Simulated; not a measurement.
# Ionisation potential and electron affinity of Te2Mo (2H monolayer), part 2 of 2

Aim: where the band edges of Te2Mo (2H monolayer) lie below the vacuum, level by level.

Density functionals and G0W0, plane waves, PAW, Coulomb interaction cut off across the vacuum. Known limits of the many-body steps: not at the basis limit; coarse mesh for a sheet; no spin-orbit coupling.

So far. Step 5 (PBE0, 6×6×1 mesh): The gap stands +1.07 eV against PBE. Step 6 (G0W0@PBE, 166 bands, 9×9×1 mesh): The gap on the mesh goes from 1.08 eV to 1.58 eV, a correction of +0.50 eV. Between the two edge states, bare exchange in place of the xc potential would open the gap by 4.30 eV, and correlation takes back 3.80 eV.

**7. G0W0@PBE, 428 bands, 9×9×1 mesh**

Level of this step: G0W0 on PBE, plane waves, PAW.

Bands and screening cutoff are moved together, since each hides the error of the other.

Contents of input.yaml:

```yaml
crystal:
  lattice:
    - [3.5550178363, 0.0, 0.0]
    - [-1.7775089182, 3.0787357571, 0.0]
    - [0.0, 0.0, 30.4]
  atoms:
    - { symbol: Mo, position: [0.3333333333, 0.6666666667, 0.5] }
    - { symbol: Te, position: [0.6666666667, 0.3333333333, 0.5594686411] }
    - { symbol: Te, position: [0.6666666667, 0.3333333333, 0.4405313589] }
  periodic: [true, true, false]
kpoints:
  mp_grid: { grid: [9, 9, 1] }
hamiltonian:
  xc: pbe
scf:
  occupations: { method: fixed }
gw:
  n_empty_bands: 405
  ecut_chi: 66.0
  qp_bands: [v2, c2]
  qp_kpoints: band_edges
  screening: { model: contour_deformation }
```

Started as:

```sh
dft run input.yaml --threads 3 --pin off --max-ram 92160MiB --backend cuda --events-out ev --progress --plain --runs-dir out --devices 1 --max-vram 13GiB
```

Numbers of over 12 decimals in the logs are rounded to 6 here.

The program printed:

```text
GPUs: using 1 of 1 available (devices: 1).
[...]
GPU FFT provider: cuFFT
GPU libraries: cuBLAS 13.8.2, cuFFT 12.4.0, cuSOLVER 12.3.4
Crystal: 3 atoms, lattice volume = 332.727 Å³
Basis set: ecut = 420 eV, 6407 PW (Γ)
Bands: 28, of which v1, the nominal top of the filled ones, is band 23 counted from 1 (22 counted from 0)
Symmetry: 12 space group operations
[...]
k-points: 12 of 81 (time reversal used)
[...]
1    25     -2.3893   -12.3108    -3.7885   -16.5456  0.6790    -1.9263    -1.9431  root
[...]
11    22     -6.5923   -18.2883     1.9738   -16.1415  0.6802    -6.7673    -6.7653  root
    11    23     -4.8694   -18.2090     0.2237   -18.1071  0.6887    -4.7480    -4.7476  root
    11    24     -3.7917   -15.3738    -3.5609   -19.5768  0.6837    -3.1305    -3.1495  root
    11    25     -2.9895   -12.8799    -3.7189   -17.1910  0.7067    -2.3798    -2.3973  root
[key lines of the parts left out:]
SCF converged after 7 iterations
Free energy (F): -18916.729437 eV
Fermi energy:    -4.869433 eV
```

Elapsed: 74 s, on 1 × NVIDIA H100 80GB HBM3 (shared by 6 runs) with 3 threads of AMD EPYC 7R13 (Zen 3), shared host; peak memory 2.2 GiB; 2 min of CPU time.

This step gave:

| Quantity | Value |
| --- | --- |
| bands summed | 428 |
| plane waves in the screening matrix | 419 |
| G0W0 gap on the mesh | 1.598 eV |
| k of the valence top | 0.3333, 0.3333, 0 |
| k of the conduction bottom | 0.3333, 0.3333, 0 |
| starting gap on the mesh | 1.078 eV |
| least direct G0W0 gap on the computed points | 1.598 eV |

Against the run with 9×9×1 mesh, 143 empty bands, screening to 33 eV, the gap moves by +0.02 eV.

**8. G0W0@PBE, 894 bands, 9×9×1 mesh**

Changes to input.yaml since step 7:

```diff
@@ -16,5 +16,6 @@
   occupations: { method: fixed }
+  convergence: { dr2_threshold: 1.0e-10 }
 gw:
-  n_empty_bands: 405
-  ecut_chi: 66.0
+  n_empty_bands: 871
+  ecut_chi: 110.0
   qp_bands: [v2, c2]
```

The program printed:

```text
GPUs: using 1 of 1 available (devices: 1).
[...]
GPU FFT provider: cuFFT
GPU libraries: cuBLAS 13.8.2, cuFFT 12.4.0, cuSOLVER 12.3.4
Crystal: 3 atoms, lattice volume = 332.727 Å³
Basis set: ecut = 420 eV, 6407 PW (Γ)
Bands: 28, of which v1, the nominal top of the filled ones, is band 23 counted from 1 (22 counted from 0)
Symmetry: 12 space group operations
[...]
k-points: 12 of 81 (time reversal used)
[...]
1    25     -2.3891   -12.3107    -3.9939   -16.5455  0.6756    -2.1425    -2.1483  root
[...]
11    22     -6.5921   -18.2883     1.7685   -16.1414  0.6784    -6.9799    -6.9704  root
    11    23     -4.8692   -18.2090     0.0296   -18.1071  0.6845    -4.9417    -4.9415  root
    11    24     -3.7914   -15.3738    -3.7492   -19.5768  0.6783    -3.3293    -3.3376  root
    11    25     -2.9893   -12.8798    -3.8859   -17.1910  0.7043    -2.5560    -2.5640  root
[key lines of the parts left out:]
SCF converged after 9 iterations
Free energy (F): -18916.729437 eV
Fermi energy:    -4.869236 eV
```

Run time: 2.2 min. Hardware: 1 × NVIDIA H100 80GB HBM3 (shared by 6 runs) with 3 threads; peak memory 4.3 GiB.

Numbers from this step:

```yaml
bands_summed: 894
plane_waves_in_the_screening_matrix: 777
g0w0_gap_on_the_mesh: 1.604 eV
k_of_the_valence_top: 0.3333, 0.3333, 0
k_of_the_conduction_bottom: 0.3333, 0.3333, 0
starting_gap_on_the_mesh: 1.078 eV
least_direct_g0w0_gap_on_the_computed_points: 1.604 eV
```

Against the run with 9×9×1 mesh, 405 empty bands, screening to 66 eV, the gap moves by +0.006 eV.

**9. G0W0@PBE, 1624 bands, 9×9×1 mesh**

Changes to input.yaml since step 8:

```diff
@@ -16,6 +16,5 @@
   occupations: { method: fixed }
-  convergence: { dr2_threshold: 1.0e-10 }
 gw:
-  n_empty_bands: 871
-  ecut_chi: 110.0
+  n_empty_bands: 1601
+  ecut_chi: 165.0
   qp_bands: [v2, c2]
```

The program printed:

```text
GPUs: using 1 of 1 available (devices: 1).
[...]
GPU FFT provider: cuFFT
GPU libraries: cuBLAS 13.8.2, cuFFT 12.4.0, cuSOLVER 12.3.4
Crystal: 3 atoms, lattice volume = 332.727 Å³
Basis set: ecut = 420 eV, 6407 PW (Γ)
Bands: 28, of which v1, the nominal top of the filled ones, is band 23 counted from 1 (22 counted from 0)
Symmetry: 12 space group operations
[...]
k-points: 12 of 81 (time reversal used)
[...]
1    25     -2.3893   -12.3108    -4.0985   -16.5456  0.6740    -2.2513    -2.2530  root
[...]
11    22     -6.5923   -18.2883     1.6645   -16.1415  0.6784    -7.0906    -7.0747  root
    11    23     -4.8694   -18.2090    -0.0768   -18.1071  0.6822    -5.0490    -5.0480  root
    11    24     -3.7917   -15.3738    -3.8578   -19.5768  0.6746    -3.4419    -3.4465  root
    11    25     -2.9895   -12.8799    -3.9821   -17.1910  0.7033    -2.6559    -2.6604  root
[key lines of the parts left out:]
SCF converged after 7 iterations
Free energy (F): -18916.729437 eV
Fermi energy:    -4.869433 eV
```

Elapsed: 6.4 min, on 1 × NVIDIA H100 80GB HBM3 (shared by 6 runs) with 3 threads; peak memory 9.7 GiB; 9.9 min of CPU time.

Numbers from this step:

- bands summed: 1624
- plane waves in the screening matrix: 1623
- G0W0 gap on the mesh: 1.602 eV
- k of the valence top: 0.3333, 0.3333, 0
- k of the conduction bottom: 0.3333, 0.3333, 0
- starting gap on the mesh: 1.078 eV
- least direct G0W0 gap on the computed points: 1.602 eV

Against the run with 9×9×1 mesh, 871 empty bands, screening to 110 eV, the gap moves by −0.002 eV.

**10. Edges on one scale**

Energies in eV below the vacuum level of the top face. Times are wall times on 1 × NVIDIA H100 80GB HBM3 (shared by 6 runs) with 3 threads of AMD EPYC 7R13 (Zen 3), shared host, good to a factor of about two.

| level | mesh | ionisation potential | electron affinity | difference | time |
| --- | --- | --- | --- | --- | --- |
| PBE | 6×6×1 | 4.87 | 3.79 | 1.08 | 11 s |
| r2SCAN | 9×9×1 | 5.01 | 3.86 | 1.15 | 13 s |
| HSE06 | 6×6×1 | 5.20 | 3.70 | 1.49 | 26 s |
| PBE0 | 6×6×1 | 5.53 | 3.38 | 2.15 | 28 s |
| G0W0@PBE, 166 bands | 9×9×1 | 4.38 | 2.80 | 1.58 | 30 s |
| G0W0@PBE, 428 bands | 9×9×1 | 4.75 | 3.15 | 1.60 | 74 s |
| G0W0@PBE, 894 bands | 9×9×1 | 4.94 | 3.34 | 1.60 | 2.2 min |
| G0W0@PBE, 1624 bands | 9×9×1 | 5.05 | 3.45 | 1.60 | 6.4 min |

**11. Summary of results**

| Property | Result |
| --- | --- |
| PBE | IP 4.87 eV, EA 3.79 eV |
| r2SCAN | IP 5.01 eV, EA 3.86 eV |
| HSE06 | IP 5.20 eV, EA 3.70 eV |
| PBE0 | IP 5.53 eV, EA 3.38 eV |
| G0W0@PBE, 1624 bands (short of the band limit) | IP 5.05 eV, EA 3.45 eV |
| estimated G0W0 limit | IP 5.18 eV, EA 3.58 eV |
| known limits | not at the basis limit; coarse mesh for a sheet; no spin-orbit coupling |

In words: From 166 to 1624 bands the ionisation potential grows by +0.67 eV while the gap changes by +0.02 eV. A line in one over the bands estimates limits of 5.18 eV and 3.58 eV; the pair below gives 5.12 eV for the first, so the estimate is still climbing and is likely low. Against PBE, G0W0 at that limit moves the valence edge by −0.31 eV and the conduction edge by +0.21 eV. Absolute G0W0 levels, the valence edge above all, usually converge more slowly with bands than the gap, and all values hold for this one mesh. The mesh in the plane is coarse for a sheet; gap and any exciton binding can still move on denser ones. The many-body steps are scalar-relativistic: spin-orbit coupling is not in them.

[Paths, hosts, dates, memory and timing lines, banners, echoed tables and standing remarks are left out of the program output.]

[Logs are printed without paths, hosts, clocks, repeated set-up lines and the standing remarks that a program may print on its own settings, such as how far it seeks lower states.]

[Runs of the session that timed out or met a known fault of the program may be left out.]

[Cells called generated may have been cut or substituted from an entry of the Crystallography Open Database or the Materials Project.]

[Hosts, paths, dates, database ids (printed as entryN), source tags and the programs' standing remarks are cut or masked in the printed files.]
